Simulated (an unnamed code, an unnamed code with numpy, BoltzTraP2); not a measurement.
## LiTlF2 (invented, CuAu-ordered zincblende type): electron mobility, acoustic against temperature, fitted and tested on a withheld row

System: LiTlF2 (invented, CuAu-ordered zincblende type), 1 Li, 1 Tl and 2 F in the cell, space group P-4m2. Cell as run: a = 3.409, b = 3.409, c = 5.652 Å, angles 90.0, 90.0, 90.0°, 4 atoms. From the study “LiTlF2 (invented, CuAu-ordered zincblende type): polar coupling, polarons and model mobilities”.

Method: DFT PBEsol, scalar-relativistic, plane waves, PAW (unnamed code). Settings shared by all rows: cutoff 420 eV. The relaxation-time mobilities include in-scattering, computed again from the inputs after a first pass without it. The continuum model cannot tell whether a carrier traps itself on a few atoms, as holes do in many halides and oxides. Two models stand side by side: the polaron model dresses the carrier and counts polar modes alone, while the relaxation-time model keeps the bare mass and adds acoustic and impurity scattering, so their mobilities need not agree. Hellwarth's formula also reads low where kT is well under the phonon energy, by about 3kT/2ħω. These are closed-form models on parabolic, isotropic bands, good for trends.

Models at n = N_ionised = 1e16 cm^-3; no intervalley or optical deformation scattering.

Computed values, one withheld:

```csv
temperature (K),"electron mobility, acoustic (cm²/Vs)"
100,941.0
150,512.0
200,333.0
300,?
400,118.0
500,84.2
700,50.8
```

**Question.** Fit the rows given and predict the electron mobility, acoustic at temperature = 300 K.

**Law.** Phonon-limited mobilities often follow a power of the temperature over a limited range, a straight line of ln μ against ln T. Only rows from 200 K up are used. In symbols, ln μ = c0 + c1 ln T, with electron mobility, acoustic in cm²/Vs.

**Fit.** Least squares on 4 rows: the means are 6.01388 for ln T and 4.73498 for ln μ; the sums about the means are Sxx = 0.841449 and Sxy = -1.26286. So c1 = Sxy/Sxx = -1.5008 and c0 = 4.73498 − c1 × 6.01388 = 13.761.

```csv
temperature (K),ln T,ln μ,computed,fit,computed − fit
200,5.2983,5.8081,333.0,333.39,-0.39
400,5.9915,4.7707,118.0,117.80,0.20
500,6.2146,4.4332,84.2,84.28,-0.08
700,6.5511,3.9279,50.8,50.86,-0.06
```

The exponent is c1 = -1.5, so μ goes as T^-1.5 over this range. This recovers the T^(−3/2) law that the deformation-potential formula has built in.

**Prediction.** At temperature = 300 K, ln T = 5.7038, the fit gives ln μ = 5.2007, so the law predicts 181.41 cm²/Vs. The computed value is 181.0 cm²/Vs, 0.41 below the prediction (0.2 % of it). The row lies between fitted rows, so this is an interpolation.

Measured cost of this study's runs, whether or not they are used above (PBEsol, LiTlF2, 4 atoms), all on 2 threads of Intel Xeon Platinum 8375C at 2.90GHz (Ice Lake), shared host:

| program | run | k-mesh | cutoff | dense mesh | runs | wall time |
| --- | --- | --- | --- | --- | --- | --- |
| unnamed code | SCF | 6×6×4 | 420 eV | – | 1 | 3.1 s |
| unnamed code | cell relaxation | 6×6×4 | 420 eV | – | 1 | 23 s |
| unnamed code | cell relaxation | 8×8×6 | 420 eV | – | 2 | 16 to 33 s each |
| unnamed code | SCF, dense-mesh levels and bands, from a saved state | 8×8×6 | 420 eV | 18×18×10 | 1 | 19 s |
| unnamed code | SCF and states at listed k-points, from a saved state | 8×8×6 | 420 eV | – | 1 | 7.7 s |
| BoltzTraP2 | BoltzTraP2 interpolation and integration | – | – | 18×18×10 | 1 | 6 s |
| unnamed code | relaxation of atoms and states at listed k-points | 6×6×4 | 420 eV | – | 6 | 7.3 to 12 s each |
| unnamed code | DFPT phonons | 8×8×6 | 420 eV | – | 1 | 1.8 min |

[Launcher and loader lines and one remark on files are left out of these logs.]

[Logs are printed without paths, hosts, clocks, repeated set-up lines and the standing remarks that a program may print on its own settings, such as how far it seeks lower states.]

[Hosts, paths, dates, database ids (printed as entryN), source tags and the programs' standing remarks are cut or masked in the printed files.]
